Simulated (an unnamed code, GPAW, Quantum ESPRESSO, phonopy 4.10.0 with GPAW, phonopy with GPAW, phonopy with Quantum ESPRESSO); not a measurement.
# YGaS3 (Pm-3m): modes at Γ in several programs, part 2 of 2

Aim: the zone-centre modes of YGaS3 (Pm-3m) from the forces on displaced atoms, in more than one program.

Quantum ESPRESSO 7.5; DFT PBE, scalar-relativistic, plane waves, JTH PAW pseudopotentials (first level; the others are named where they enter).

So far, highest optical zone-centre mode (no LO-TO term) (cm⁻¹): step 5 (force constants by phonopy, Quantum ESPRESSO PBE (own cell)) 363; step 8 (from forces to phonons, GPAW PBE (own cell)) 381.

The structure was built from a prototype and need not be the compound's stable phase.

### Step 10. Displaced cells, GPAW PBE dzp

Atomic orbitals (dzp) on a grid make a smaller and less complete basis than plane waves.

This step: DFT PBE, scalar-relativistic, numerical atomic orbitals (dzp), GPAW PAW setups (GPAW 26.7.0).

Input file forces.py:

```python
import os
import numpy as np
from ase.io import read, write
from gpaw import GPAW, FermiDirac
from glob import glob
from ase.parallel import parprint, world

def calculator(label):
    return GPAW(mode='lcao', basis='dzp', h=0.14, xc='PBE', kpts={'size': (8, 8, 8), 'gamma': True},
                occupations=FermiDirac(0.1), convergence={'density': 1e-7}, maxiter=200, txt=label + '.txt')

forces = []
for name in sorted(glob('POSCAR-*')):
    atoms = read(name, format='vasp')
    atoms.calc = calculator(name.replace('POSCAR', 'disp'))
    forces.append(atoms.get_forces())
    parprint(name, 'energy', round(atoms.get_potential_energy(), 6), 'eV  largest force', round(float(abs(forces[-1]).max()), 5), 'eV/A', flush=True)
if world.rank == 0:
    np.save('forces.npy', np.array(forces))
```

Input file POSCAR:

```
Y  Ga S 
 1.0000000000000000
     4.6930877000000040    0.0000000000000000    0.0000000000000000
     0.0000000000000000    4.6930877000000040    0.0000000000000000
     0.0000000000000000    0.0000000000000000    4.6930877000000040
 Y   Ga  S  
   1   1   3
Direct
  0.0000000000000000  0.0000000000000000  0.0000000000000000
  0.5000000000000000  0.5000000000000000  0.5000000000000000
  0.5000000000000000  0.5000000000000000  0.0000000000000000
  0.5000000000000000  0.0000000000000000  0.5000000000000000
  0.0000000000000000  0.5000000000000000  0.5000000000000000
```

Input file displace.py:

```python
import phonopy
from phonopy.interface.calculator import read_crystal_structure, write_supercells_with_displacements

cell, info = read_crystal_structure('POSCAR', interface_mode='vasp')
ph = phonopy.Phonopy(cell, supercell_matrix=[1, 1, 1], primitive_matrix='P')
ph.generate_displacements(distance=0.02)
write_supercells_with_displacements('vasp', ph.supercell, ph.supercells_with_displacements)
ph.save('phonopy_disp.yaml')
print(len(ph.supercells_with_displacements), 'displaced supercells of', len(ph.supercell), 'atoms')
```

Started as:

```console
> python displace.py
> mpirun -n 4 gpaw python forces.py
```

Numbers from this step:

```
net force left over, by displaced cell : 0.00126, 0.00163, 0.00762 eV/Å
```

The largest force components lie between 0.061 and 0.21 eV/Å.

### Step 11. From forces to phonons, GPAW PBE dzp

Input file phonons.py:

```python
import numpy as np
import phonopy

ph = phonopy.load('phonopy_disp.yaml', produce_fc=False, is_nac=False)
f = np.load('forces.npy')
ph.forces = f - f.mean(axis=1, keepdims=True)
ph.produce_force_constants()
ph.symmetrize_force_constants()
ph.run_qpoints([[0, 0, 0]])
print('THz', np.round(ph.qpoints.frequencies[0], 3))
ph.set_irreps([0, 0, 0], degeneracy_tolerance=0.05)
ph.show_irreps()
```

Started as:

```console
> python phonons.py
```

Numbers from this step:

- highest optical zone-centre mode (no LO-TO term): 402.4 cm⁻¹
- lowest optical zone-centre mode: -174.1 cm⁻¹

No LO-TO term; unit eigenvectors of the mass-weighted matrix. Modes at Γ, with each element's share of the kinetic energy (negative means imaginary):

```tsv
mode	frequency (cm⁻¹)	symmetry	Y %	Ga %	S %
1	-174.1	T2u	0	0	100
2	-174.1	T2u	0	0	100
3	-174.1	T2u	0	0	100
4	-168.1	T1u	36	2	62
5	-168.1	T1u	36	2	62
6	-168.1	T1u	36	2	62
7	0.0	T1u	35	27	38
8	0.0	T1u	35	27	38
9	0.0	T1u	35	27	38
10	51.2	T1u	29	53	18
11	51.2	T1u	29	53	18
12	51.2	T1u	29	53	18
13	402.4	T1u	0	18	82
14	402.4	T1u	0	18	82
15	402.4	T1u	0	18	82
```

The highest optical mode goes from 363 cm⁻¹ in the first level to 402 cm⁻¹ in the same cell.

### Step 12. The two compared: Quantum ESPRESSO PBE JTH PAW 50 (own cell) and GPAW PBE dzp

Worked out from the results:

* root-mean-square difference: 22.8 cm⁻¹
* largest difference: 39.53 cm⁻¹

Optical modes, paired by symmetry label. Frequencies side by side, by row:

```tsv
q (reciprocal lattice)	mode	Quantum ESPRESSO PBE JTH PAW 50 (own cell) (cm⁻¹)	GPAW PBE dzp (cm⁻¹)
0 0 0	1	-166.1	-168.1
0 0 0	2	-166.1	-168.1
0 0 0	3	-166.1	-168.1
0 0 0	4	-160.4	-174.1
0 0 0	5	-160.4	-174.1
0 0 0	6	-160.4	-174.1
0 0 0	10	69.29	51.24
0 0 0	11	69.29	51.24
0 0 0	12	69.29	51.24
0 0 0	13	362.9	402.4
0 0 0	14	362.9	402.4
0 0 0	15	362.9	402.4
```

The largest difference on the solved modes is 39.5 cm⁻¹, 11 % of the first level's highest frequency, on a mode that goes from 363 to 402 cm⁻¹.

### Step 13. The ladder

Results are set side by side.

Optical modes at the zone centre, no LO-TO term. Levels:

```tsv
level	volume (Å³/atom)	highest (cm⁻¹)	median (cm⁻¹)	lowest optical (cm⁻¹)	imaginary modes
Quantum ESPRESSO PBE JTH PAW 50 (own cell)	20.67	362.9	-45.5	-166.1	6
GPAW PBE 500 (own cell)	20.89	381.4	-48.8	-169.2	6
GPAW PBE dzp	20.67	402.4	-58.4	-174.1	6
```

The highest mode spans 362.9 to 402.4 cm⁻¹ over the rows.

### Step 14. Results

```
space group after relaxation                                                : Pm-3m
highest and lowest optical mode, Quantum ESPRESSO PBE JTH PAW 50 (own cell) : 363 and -166 cm⁻¹
highest and lowest optical mode, GPAW PBE 500 (own cell)                    : 381 and -169 cm⁻¹
highest and lowest optical mode, GPAW PBE dzp                               : 402 and -174 cm⁻¹
highest optical zone-centre mode (no LO-TO term) (first level)              : 362.9 cm⁻¹
```

In words: With Quantum ESPRESSO PBE the optical modes of YGaS3 at the zone centre run from 166i to 363 cm⁻¹, so the structure is a saddle point at this level. In the first level's cell, GPAW PBE dzp misses Quantum ESPRESSO PBE JTH PAW 50 by 6.3 % of its highest frequency (root mean square). Each in its own relaxed cell, GPAW PBE 500 misses Quantum ESPRESSO PBE JTH PAW 50 by 2.7 % of its highest frequency (root mean square). GPAW PBE 500 (own cell) and GPAW PBE dzp stand 3.8 % apart by the same measure. Imaginary modes count as negative numbers here; near zero a small change of the force constants moves a frequency far, so these shares overstate differences in soft modes and another measure could rank the levels otherwise. Every level has imaginary modes at the zone centre, so this structure is a saddle point. These are harmonic frequencies at zero temperature: anharmonic shifts and linewidths and thermal expansion are left out. In a metal the frequencies hang on the k mesh and the smearing, most of all near Kohn anomalies. The structure is a hypothetical one, built on a prototype. The electrons are smeared by 0.1 eV in the forces, which acts like an electron temperature; in a metal or semimetal, modes can move by several per cent with it and with the k mesh.

[Host names and launcher messages were left out of these logs when they were recorded.]

[Logs are printed without paths, hosts, clocks, repeated set-up lines and the standing remarks that a program may print on its own settings, such as how far it seeks lower states.]

[Hosts, paths, dates, database ids (printed as entryN), source tags and the programs' standing remarks are cut or masked in the printed files.]
